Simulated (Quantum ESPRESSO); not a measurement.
Computed results, one entry a study.

K(110): thickness series by an ASE script. The cell holds 8 atoms: 8 K. Its edges and angles: a = 4.529 Å, b = 4.529 Å, c = 40.887 Å, α = 90.0°, β = 90.0°, γ = 70.5°. It derives from K. Vacuum lies along c. The calculation used plane-wave DFT, PBE, GBRV ultrasoft pseudopotentials (and 1 further level or step) in Quantum ESPRESSO 7.5, with cutoff 40 Ry, smearing, Marzari-Vanderbilt smearing, smearing width 0.02 Ry, SCF threshold 1.00e-7, metal on, maxstep 100, builder bcc110, a 5.23, (3, 4, 5, 6, 7, 8) layers, vacuum 7.5, k 8, k2 8, gbrv-pbe-1.5 potentials, 8×8×1 k-mesh, assume isolated esm, esm bc bc1 in one of its runs. The work function of the thickest slab, PBE, GBRV ultrasoft is 2.37 eV and the unrelaxed surface energy, PBE, GBRV ultrasoft is 0.11 J/m². The work function of the thickest slab, PBE, SSSP efficiency is 2.38 eV and the unrelaxed surface energy, PBE, SSSP efficiency is 0.11 J/m². It took 2 runs, 72 min in all on 4 MPI ranks of Arm Neoverse V2, shared host (the runs of this entry). The thickest slab gives a work function of 2.37 eV and the series an unrelaxed surface energy of 0.11 J/m² (PBE, GBRV ultrasoft). The work function swings by 0.05 eV over 3 to 8 layers and by 0.00 eV over the last step; confined states crossing the Fermi level and the finite mesh both contribute. The slabs are cut from the bulk at the tabulated lattice constant and not relaxed; the surface energy comes from a straight line through the energies of all but the thinnest slab.

```xyz
8
Lattice="3.6982 -2.6150 0.0000 3.6982 2.6150 0.0000 0.0000 0.0000 40.8872" Properties=species:S:1:pos:R:3
K     0.0000    0.0000    7.5000
K     3.6982    0.0000   11.1982
K     0.0000    0.0000   14.8963
K     3.6982    0.0000   18.5945
K     0.0000    0.0000   22.2927
K     3.6982    0.0000   25.9908
K     0.0000    0.0000   29.6890
K     3.6982    0.0000   33.3872
```

[Logs are printed without paths, hosts, clocks, repeated set-up lines and the standing remarks that a program may print on its own settings, such as how far it seeks lower states.]

[Hosts, paths, dates, database ids (printed as entryN), source tags and the programs' standing remarks are cut or masked in the printed files.]

[Maps of the electrostatic potential energy from the unnamed code leave out the sawtooth potential of an applied field or a dipole correction, so their vacuum need not be flat; planar profiles and work functions include it.]
